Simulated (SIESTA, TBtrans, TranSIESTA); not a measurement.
# Green-function transport: Mo chain with one bond drawn out by 0.3 Å, first of a series, part 2 of 3

Aim: the trend of the conductance over a series that starts from Mo chain with one bond drawn out by 0.3 Å. The current runs along the third cell vector; the first and last atoms are layers of the leads.

SIESTA 5.4.2, TranSIESTA 5.4.2 and TBtrans 5.4.2; PBE, numerical atomic orbitals (SZP), PseudoDojo norm-conserving files converted to PSML; Green functions with half-infinite leads (the session's first sound run).

So far. Step 2 (One principal layer of the lead): SIESTA lists orbital radii in bohr. The longest on the lead's atoms, 7.78 bohr, is 4.12 Å, so two such orbitals overlap up to 8.23 Å; the nearest atoms of layers two apart are 11.25 Å apart. The projectors of the pseudopotentials let the Hamiltonian reach a little farther than the overlap. Step 3 (Self-consistent junction, 0 V, case stretch 0.3 Å): The open region is not held to a fixed charge; it ends 0.0094 electron over neutrality, which is small.

## Step 4: Transmission at zero bias, case stretch 0.3 Å

This step: PBE, numerical atomic orbitals (SZP), PseudoDojo norm-conserving files converted to PSML; open system by non-equilibrium Green functions (TBtrans 5.4.2).

With the Hamiltonian fixed, the transmission follows on an energy grid along the real axis; no further self-consistency is needed.

TBT.fdf

```
TS.Voltage 0 eV
%block TBT.k
  1 0 0 0.0
  0 1 0 0.0
  0 0 1 0.0
%endblock TBT.k
%block TBT.Contour.line
  from -2.0125 eV to 2.0125 eV
  delta 0.025 eV
  method mid-rule
%endblock TBT.Contour.line
TBT.T.Bulk true
TBT.DOS.Gf true
TBT.T.Eig 3
TBT.Elecs.Eta 0.0001 eV
TBT.DOS.A true
TBT.Current.Orb true
%include DEV.fdf
```

Started as:

```sh
$ OMP_NUM_THREADS=1 mpirun -n 2 tbtrans TBT.fdf > s0.tbt0.out
```

The program printed:

```text
[set-up: chosen lines alone; mixer, timer, moment and ruler lines and repeats of a warning are left out throughout]
                           *  WELCOME TO TBtrans  *
reinit: Reading from file TBT.fdf
reinit: System Label: DEV
tbt: Number of transport k-points = 1
tbt: Electronic temperature (reference)             =  300.0000 K
tbt: No applied bias
tbt:           >> Electrodes <<
tbt: >> Left
tbt:   Chemical shift                               =    0.000000 eV
tbt:   Electronic temperature                       =  300.000000 K
tbt:   Electrode self-energy imaginary Eta          =  0.1000E-03 eV
tbt: >> Right
tbt:   Chemical shift                               =    0.000000 eV
tbt:   Electronic temperature                       =  300.000000 K
tbt:   Electrode self-energy imaginary Eta          =  0.1000E-03 eV
ts:              >> TBtrans contour <<
 Left principal cell is perfect!
 Right principal cell is perfect!
Region (4): [A]-device
  [ 5 -- 8 ]
  [ 1 -- 4 ]
  [ 5 -- 8 ]
  [ 9 -- 12 ]
  [ 5 -- 8 ]
Region (2): [TRI] device region
tbt: [memory] sum of electrode and sparse: 572.812 kB
tbt: Estimated file size of DEV.TBT.nc: 1.684 MB
[...]
Currents (ensure entire Fermi function window):
Left -> Right, V [V] / I [A]:  0.00000     V /  0.00000     A
Left -> Right, V [V] / P [W]:  0.00000     V /  0.00000     W
```

The job ended after 2.1 s (2 MPI ranks of Arm Neoverse V2, shared host; peak memory 0.18 GiB).

This step gave:

```
transmission at the Fermi level : 4.926
open channels of the lead       : 5.997
conductance                     : 4.924 G₀
thermopower                     : 0.2258 μV/K
```

One spin. Transmission against energy, zero at the Fermi level:

```tsv
energy (eV)	transmission
-2.000	2.27
-1.900	2.31
-1.800	2.35
-1.700	2.39
-1.600	2.44
-1.500	2.62
-1.400	2.89
-1.300	3.02
-1.200	3.11
-1.100	3.18
-1.000	3.23
-0.900	3.27
-0.800	3.30
-0.700	3.81
-0.600	4.30
-0.500	4.60
-0.400	4.78
-0.300	4.87
-0.200	4.92
-0.100	4.93
0.000	4.93
0.100	4.90
0.200	4.87
0.300	4.83
0.400	4.79
0.500	4.74
0.600	4.69
0.700	4.64
0.800	4.59
0.900	4.54
1.000	4.47
1.100	4.39
1.200	4.25
1.300	3.94
1.400	3.53
1.500	3.53
1.600	3.54
1.700	3.54
1.800	3.55
1.900	3.55
2.000	3.55
```

Mulliken DOS an atom, one spin over height of the atomic layer and energy from the Fermi level.

Ten even steps from '0' (0.31 states/eV) to '9' (2.26 states/eV), each cell a mean:
```
1221
1111
1111
3223
9559
7557
5555
3553
2552
1551
1661
2662
4774
7777
9779
1221
0220
1221
2222
0110
0000
0000
```
Columns: height of the atomic layer (Å) from 10.1 to 17.2 (not evenly spaced); rows upwards: energy from the Fermi level (eV) from -2 to 2.

One spin. The open channels of the lead by energy, zero at the Fermi level:

energy (eV), open channels of the lead and a bar from the least value:
```
   -2.000       3.00 
   -1.900       3.00 
   -1.800       3.00 
   -1.700       3.00 
   -1.600       3.00 
   -1.500       4.00 ##########
   -1.400       4.00 ##########
   -1.300       4.00 ##########
   -1.200       4.00 ##########
   -1.100       4.00 ##########
   -1.000       4.00 ##########
   -0.900       4.00 ##########
   -0.800       4.00 ##########
   -0.700       5.99 ##############################
   -0.600       6.00 ##############################
   -0.500       6.00 ##############################
   -0.400       6.00 ##############################
   -0.300       6.00 ##############################
   -0.200       6.00 ##############################
   -0.100       6.00 ##############################
    0.000       6.00 ##############################
    0.100       6.00 ##############################
    0.200       6.00 ##############################
    0.300       6.00 ##############################
    0.400       6.00 ##############################
    0.500       6.00 ##############################
    0.600       6.00 ##############################
    0.700       6.00 ##############################
    0.800       6.00 ##############################
    0.900       6.00 ##############################
    1.000       6.00 ##############################
    1.100       6.00 ##############################
    1.200       6.00 ##############################
    1.300       5.99 ##############################
    1.400       4.00 ##########
    1.500       4.00 ##########
    1.600       4.00 ##########
    1.700       4.00 ##########
    1.800       4.00 ##########
    1.900       4.00 ##########
    2.000       4.00 ##########
```

One spin; device region. Table of density of states, device by energy, zero at the Fermi level; read off at these points:

```tsv
energy (eV)	density of states, device (states/eV)
-2.00	1.70
-1.90	1.63
-1.80	1.58
-1.70	1.54
-1.60	1.55
-1.50	3.34
-1.48	3.42
-1.40	3.32
-1.30	3.05
-1.20	2.81
-1.10	2.61
-1.00	2.45
-0.90	2.32
-0.80	2.21
-0.70	8.08
-0.65	8.47
-0.60	8.32
-0.50	7.48
-0.40	6.59
-0.30	5.86
-0.20	5.29
-0.10	4.86
0.00	4.54
0.10	4.32
0.20	4.19
0.30	4.15
0.40	4.20
0.50	4.34
0.60	4.55
0.70	4.84
0.80	5.20
0.90	5.63
1.00	6.12
1.10	6.65
1.20	7.13
1.25	7.24
1.30	6.93
1.40	2.07
1.50	2.13
1.60	2.22
1.70	2.33
1.80	2.49
1.90	2.74
2.00	3.20
```

Table of eigenchannel transmission by energy, zero at the Fermi level:

```tsv
energy (eV)	channel 1	channel 2 = channel 3
-2.000	0.946	0.662
-1.900	0.950	0.682
-1.800	0.956	0.699
-1.700	0.963	0.715
-1.600	0.976	0.730
-1.500	0.999	0.744
-1.400	0.998	0.756
-1.300	0.997	0.768
-1.200	0.996	0.779
-1.100	0.995	0.788
-1.000	0.995	0.797
-0.900	0.994	0.805
-0.800	0.994	0.813
-0.700	0.993	0.820
-0.600	0.993	0.827
-0.500	0.993	0.832
-0.400	0.993	0.838
-0.300	0.993	0.843
-0.200	0.992	0.848
-0.100	0.992	0.852
0.000	0.992	0.856
0.100	0.992	0.860
0.200	0.992	0.864
0.300	0.992	0.867
0.400	0.992	0.870
0.500	0.992	0.874
0.600	0.992	0.877
0.700	0.992	0.880
0.800	0.992	0.882
0.900	0.992	0.885
1.000	0.992	0.888
1.100	0.992	0.892
1.200	0.991	0.895
1.300	0.991	0.898
1.400	0.991	0.902
1.500	0.990	0.906
1.600	0.990	0.910
1.700	0.990	0.915
1.800	0.989	0.920
1.900	0.989	0.925
2.000	0.988	0.930
```

The conductance is 4.92 G0. The largest eigenchannels at the Fermi level pass 0.99, 0.86 and 0.86; of T(E_F) = 4.93, 2.2 runs in channels that were not listed. By hand: With G0 = 2e²/h = 77.48 µS, G = 4.92 × 77.48 µS = 382 µS, a resistance of 2.62 kΩ.

## Step 5: Self-consistent junction, 0 V, case stretch 0.7 Å

This step: PBE, numerical atomic orbitals (SZP), PseudoDojo norm-conserving files converted to PSML; open system by non-equilibrium Green functions (TranSIESTA 5.4.2).

Changed here: stretch 0.7 Å.

DEV.fdf

```
SystemLabel DEV
NumberOfAtoms 12
NumberOfSpecies 1
%block ChemicalSpeciesLabel
  1 42 Mo
%endblock ChemicalSpeciesLabel
LatticeConstant 1.0 Ang
%block LatticeVectors
  9.000000 0.000000 0.000000
  0.000000 9.000000 0.000000
  0.000000 0.000000 27.700000
%endblock LatticeVectors
AtomicCoordinatesFormat Ang
%block AtomicCoordinatesAndAtomicSpecies
  4.500000 4.500000 1.125000 1
  4.500000 4.500000 3.375000 1
  4.500000 4.500000 5.625000 1
  4.500000 4.500000 7.875000 1
  4.500000 4.500000 10.125000 1
  4.500000 4.500000 12.375000 1
  4.500000 4.500000 15.325000 1
  4.500000 4.500000 17.575000 1
  4.500000 4.500000 19.825000 1
  4.500000 4.500000 22.075000 1
  4.500000 4.500000 24.325000 1
  4.500000 4.500000 26.575000 1
%endblock AtomicCoordinatesAndAtomicSpecies
XC.Functional GGA
XC.Authors PBE
PAO.BasisSize SZP
PAO.EnergyShift 0.01 Ry
PAO.SplitNorm 0.15
Mesh.Cutoff 300 Ry
ElectronicTemperature 300 K
Spin non-polarized
MaxSCFIterations 200
SCF.MustConverge true
SCF.DM.Tolerance 0.002
SCF.H.Tolerance 0.03 eV
TS.SCF.DM.Tolerance 0.0001
TS.SCF.H.Tolerance 2.205e-04 Ry
SCF.Mixer.Method Pulay
SCF.Mixer.Weight 0.1
SCF.Mixer.History 10
WriteMullikenPop 1
%block kgrid.MonkhorstPack
  1 0 0 0.0
  0 1 0 0.0
  0 0 6 0.0
%endblock kgrid.MonkhorstPack
%block TS.Elecs
  Left
  Right
%endblock TS.Elecs
%block TS.Elec.Left
  HS ELEC.TSHS
  DM-init bulk
  chemical-potential Left
  semi-inf-direction -A3
  electrode-position 1
  bulk true
  Eta 0.0001 eV
  Out-of-core true
  tbt.Out-of-core false
%endblock TS.Elec.Left
%block TS.Elec.Right
  HS ELEC.TSHS
  DM-init bulk
  chemical-potential Right
  semi-inf-direction +A3
  electrode-position end -1
  bulk true
  Eta 0.0001 eV
  Out-of-core true
  tbt.Out-of-core false
%endblock TS.Elec.Right
%block TS.ChemPots
  Left
  Right
%endblock TS.ChemPots
%block TS.ChemPot.Left
  mu V/2
  contour.eq
    begin
      C-Left
      T-Left
    end
%endblock TS.ChemPot.Left
%block TS.Contour.C-Left
  part circle
  from -80.0 eV + V/2 to -10 kT + V/2
  points 40
  method g-legendre
%endblock TS.Contour.C-Left
%block TS.Contour.T-Left
  part tail
  from prev to inf
  points 10
  method g-fermi
%endblock TS.Contour.T-Left
%block TS.ChemPot.Right
  mu -V/2
  contour.eq
    begin
      C-Right
      T-Right
    end
%endblock TS.ChemPot.Right
%block TS.Contour.C-Right
  part circle
  from -80.0 eV - V/2 to -10 kT - V/2
  points 40
  method g-legendre
%endblock TS.Contour.C-Right
%block TS.Contour.T-Right
  part tail
  from prev to inf
  points 10
  method g-fermi
%endblock TS.Contour.T-Right
TS.Elecs.Neglect.Principal true
TS.Contours.Eq.Pole 2.5 eV
%block TS.Contours.nEq
  neq
%endblock TS.Contours.nEq
%block TS.Contour.nEq.neq
  part line
  from -|V|/2 - 5 kT to |V|/2 + 5 kT
  delta 0.02 eV
  method mid-rule
%endblock TS.Contour.nEq.neq
SaveElectrostaticPotential true
DM.UseSaveDM true
SolutionMethod transiesta
TS.Voltage 0 eV
TS.SCF.dQ.Converge false
TS.Contours.nEq.Eta 0.005 eV
```

Started as:

```sh
$ OMP_NUM_THREADS=1 mpirun -n 2 siesta DEV.fdf > s1.scf0.out
```

The program printed:

```text
[...]
initatomlists: Number of atoms, orbitals, and projectors:     12   156   216
siesta: k-grid: Number of k-points = 4
ts: Voltage                                         =    0.0000 Volts
Attempting to read DM, EDM from TSDE file... Failed...
Attempting to read DM from file... Failed...
InitMesh: MESH = 96 x 96 x 300 = 2764800
[...]
iscf     Eharris(eV)        E_KS(eV)     FreeEng(eV)     dDmax    Ef(eV) dHmax(eV)
[...]
ts-scf:   12   -29626.524112   -29626.354031   -29626.354031  0.002123 -3.940117  0.026627
[...]
ts-q:    55.139    55.163     0.856    55.163     0.856  0.139E-01
ts-scf:   15   -29626.326084   -29626.327587   -29626.327587  0.000045 -3.940117  0.000147
[...]
SCF Convergence by DM+H criterion
max |DM_out - DM_in|         :     0.0000445946
max |H_out - H_in|      (eV) :     0.0001470947
     Q(TS) - Q(dev)          :     0.0138761491
SCF cycle converged after 15 iterations
Total charge                  [Q]  :    168.01388
Excess charge                [dQ]  :  1.38761E-02
siesta:         Total =  -22874.083434
siesta:         Fermi =      -3.940117
dhscf: Vacuum level (max, mean) =    0.017281   -0.018093 eV
Job completed
```

Wall time 45 s (2 MPI ranks); peak memory 0.74 GiB.

The open region is not held to a fixed charge; it ends 0.014 electron over neutrality, which is small. The largest force on an atom between the electrode layers and over 3 Å from them is 1.8 eV/Å, so this geometry lies well off its minimum at this level.

## Step 6: T(E) at 0 V, case stretch 0.7 Å

This step: PBE, numerical atomic orbitals (SZP), PseudoDojo norm-conserving files converted to PSML; open system by non-equilibrium Green functions (TBtrans 5.4.2).

TBT.fdf is that of step 4.

Started as:

```sh
$ OMP_NUM_THREADS=1 mpirun -n 2 tbtrans TBT.fdf > s1.tbt0.out
```

The program printed:

```text
[set-up: chosen lines alone; mixer, timer, moment and ruler lines and repeats of a warning are left out throughout]
                           *  WELCOME TO TBtrans  *
reinit: Reading from file TBT.fdf
reinit: System Label: DEV
tbt: Number of transport k-points = 1
tbt: Electronic temperature (reference)             =  300.0000 K
tbt: No applied bias
tbt:           >> Electrodes <<
tbt: >> Left
tbt:   Chemical shift                               =    0.000000 eV
tbt:   Electronic temperature                       =  300.000000 K
[...]
tbt:   Chemical shift                               =    0.000000 eV
tbt:   Electronic temperature                       =  300.000000 K
tbt:   Electrode self-energy imaginary Eta          =  0.1000E-03 eV
ts:              >> TBtrans contour <<
 Left principal cell is perfect!
 Right principal cell is perfect!
Region (4): [A]-device
  [ 5 -- 8 ]
  [ 1 -- 4 ]
  [ 5 -- 7 ]
  [ 9 -- 12 ]
  [ 6 -- 8 ]
Region (3): [TRI] device region
tbt: [memory] sum of electrode and sparse: 547.516 kB
tbt: Estimated file size of DEV.TBT.nc: 1.528 MB
[...]
Currents (ensure entire Fermi function window):
Left -> Right, V [V] / I [A]:  0.00000     V /  0.00000     A
Left -> Right, V [V] / P [W]:  0.00000     V /  0.00000     W
```

Elapsed: 2.1 s, on 2 MPI ranks; peak memory 0.19 GiB.

One spin. Table of transmission by energy, zero at the Fermi level:

```tsv
energy (eV)	transmission
-2.000	1.07
-1.900	1.12
-1.800	1.18
-1.700	1.24
-1.600	1.32
-1.500	1.49
-1.400	1.58
-1.300	1.64
-1.200	1.70
-1.100	1.76
-1.000	1.81
-0.900	1.85
-0.800	1.89
-0.700	1.99
-0.600	2.14
-0.500	2.29
-0.400	2.43
-0.300	2.53
-0.200	2.59
-0.100	2.62
-0.050	2.62
0.000	2.62
0.100	2.60
0.200	2.58
0.300	2.56
0.400	2.54
0.500	2.53
0.600	2.52
0.700	2.51
0.800	2.50
0.900	2.50
1.000	2.49
1.100	2.49
1.200	2.47
1.300	2.43
1.400	2.39
1.500	2.41
1.600	2.43
1.700	2.45
1.800	2.46
1.900	2.48
2.000	2.46
```

The conductance is 2.62 G0, 0.53 times that of the case stretch 0.3 Å. The largest eigenchannels at the Fermi level pass 0.99, 0.44 and 0.44; of T(E_F) = 2.62, 0.74 runs in channels that were not listed.

## Step 7: The junction at zero bias, case stretch 1.2 Å

This step: PBE, numerical atomic orbitals (SZP), PseudoDojo norm-conserving files converted to PSML; open system by non-equilibrium Green functions (TranSIESTA 5.4.2).

Changed here: stretch 1.2 Å.

DEV.fdf, as its differences from that of step 5:

```diff
@@ -10,3 +10,3 @@
   0.000000 9.000000 0.000000
-  0.000000 0.000000 27.700000
+  0.000000 0.000000 28.200000
 %endblock LatticeVectors
@@ -20,8 +20,8 @@
   4.500000 4.500000 12.375000 1
-  4.500000 4.500000 15.325000 1
-  4.500000 4.500000 17.575000 1
-  4.500000 4.500000 19.825000 1
-  4.500000 4.500000 22.075000 1
-  4.500000 4.500000 24.325000 1
-  4.500000 4.500000 26.575000 1
+  4.500000 4.500000 15.825000 1
+  4.500000 4.500000 18.075000 1
+  4.500000 4.500000 20.325000 1
+  4.500000 4.500000 22.575000 1
+  4.500000 4.500000 24.825000 1
+  4.500000 4.500000 27.075000 1
 %endblock AtomicCoordinatesAndAtomicSpecies
```

Started as:

```sh
$ OMP_NUM_THREADS=1 mpirun -n 2 siesta DEV.fdf > s2.scf0.out
```

The program printed:

```text
[...]
initatomlists: Number of atoms, orbitals, and projectors:     12   156   216
siesta: k-grid: Number of k-points = 4
ts: Voltage                                         =    0.0000 Volts
Attempting to read DM, EDM from TSDE file... Failed...
Attempting to read DM from file... Failed...
InitMesh: MESH = 96 x 96 x 300 = 2764800
[...]
iscf     Eharris(eV)        E_KS(eV)     FreeEng(eV)     dDmax    Ef(eV) dHmax(eV)
[...]
ts-scf:   12   -29626.714962   -29626.596378   -29626.596378  0.003734 -3.957926  0.157473
[...]
ts-q:    55.142    55.163     0.851    55.163     0.851  0.713E-02
ts-scf:   15   -29626.514644   -29626.515024   -29626.515024  0.000033 -3.957926  0.000492
[...]
SCF Convergence by DM+H criterion
max |DM_out - DM_in|         :     0.0000334243
max |H_out - H_in|      (eV) :     0.0004917533
     Q(TS) - Q(dev)          :     0.0071339805
SCF cycle converged after 15 iterations
Total charge                  [Q]  :    168.00713
Excess charge                [dQ]  :  7.13398E-03
siesta:         Total =  -22874.270872
siesta:         Fermi =      -3.957926
dhscf: Vacuum level (max, mean) =   -0.005461   -0.044013 eV
Job completed
```

Wall time 47 s (2 MPI ranks); peak memory 0.75 GiB.

The open region is not held to a fixed charge; it ends 0.0071 electron over neutrality, which is small. The largest force on an atom between the electrode layers and over 3 Å from them is 2.5 eV/Å, so this geometry lies well off its minimum at this level.

## Step 8: T(E) at 0 V, case stretch 1.2 Å

This step: PBE, numerical atomic orbitals (SZP), PseudoDojo norm-conserving files converted to PSML; open system by non-equilibrium Green functions (TBtrans 5.4.2).

TBT.fdf is that of step 6.

Started as:

```sh
$ OMP_NUM_THREADS=1 mpirun -n 2 tbtrans TBT.fdf > s2.tbt0.out
```

The program printed:

```text
[set-up: chosen lines alone; mixer, timer, moment and ruler lines and repeats of a warning are left out throughout]
                           *  WELCOME TO TBtrans  *
reinit: Reading from file TBT.fdf
reinit: System Label: DEV
tbt: Number of transport k-points = 1
tbt: Electronic temperature (reference)             =  300.0000 K
tbt: No applied bias
tbt:           >> Electrodes <<
tbt: >> Left
tbt:   Chemical shift                               =    0.000000 eV
tbt:   Electronic temperature                       =  300.000000 K
[...]
tbt:   Chemical shift                               =    0.000000 eV
tbt:   Electronic temperature                       =  300.000000 K
tbt:   Electrode self-energy imaginary Eta          =  0.1000E-03 eV
ts:              >> TBtrans contour <<
 Left principal cell is perfect!
 Right principal cell is perfect!
Region (4): [A]-device
  [ 5 -- 8 ]
  [ 1 -- 4 ]
  [ 5 -- 7 ]
  [ 9 -- 12 ]
  [ 6 -- 8 ]
Region (3): [TRI] device region
tbt: [memory] sum of electrode and sparse: 545.992 kB
tbt: Estimated file size of DEV.TBT.nc: 1.510 MB
[...]
Currents (ensure entire Fermi function window):
Left -> Right, V [V] / I [A]:  0.00000     V /  0.00000     A
Left -> Right, V [V] / P [W]:  0.00000     V /  0.00000     W
```

Wall time 2.1 s (2 MPI ranks); peak memory 0.19 GiB.

One spin. Transmission against energy, zero at the Fermi level:

energy (eV), transmission and a bar from the least value:
```
   -2.000       0.37 
   -1.900       0.40 #
   -1.800       0.44 ##
   -1.700       0.48 ###
   -1.600       0.54 ####
   -1.500       0.76 ##########
   -1.400       0.88 ##############
   -1.300       0.96 ################
   -1.200       1.01 #################
   -1.100       1.06 ##################
   -1.000       1.10 ###################
   -0.900       1.13 ####################
   -0.800       1.16 #####################
   -0.700       1.19 ######################
   -0.600       1.22 #######################
   -0.500       1.26 ########################
   -0.400       1.29 #########################
   -0.300       1.32 #########################
   -0.200       1.34 ##########################
   -0.100       1.35 ##########################
    0.000       1.36 ##########################
    0.100       1.36 ##########################
    0.200       1.37 ###########################
    0.300       1.37 ###########################
    0.400       1.37 ###########################
    0.500       1.38 ###########################
    0.600       1.39 ###########################
    0.700       1.39 ###########################
    0.800       1.40 ###########################
    0.900       1.41 ############################
    1.000       1.42 ############################
    1.100       1.43 ############################
    1.200       1.44 ############################
    1.300       1.44 #############################
    1.400       1.45 #############################
    1.500       1.46 #############################
    1.600       1.48 #############################
    1.700       1.49 ##############################
    1.800       1.50 ##############################
    1.900       1.50 ##############################
    2.000       1.47 #############################
```

The conductance is 1.36 G0, 0.28 times that of the case stretch 0.3 Å. The largest eigenchannels at the Fermi level pass 1.00, 0.12 and 0.12; of T(E_F) = 1.36, 0.12 runs in channels that were not listed.

(Part 2 of 3 ends here.)

[Logs are printed without paths, hosts, clocks, repeated set-up lines and the standing remarks that a program may print on its own settings, such as how far it seeks lower states.]

[Hosts, paths, dates, database ids (printed as entryN), source tags and the programs' standing remarks are cut or masked in the printed files.]

[The hand estimate by Mott's formula is printed only where it lies within 25 % of the full integral.]
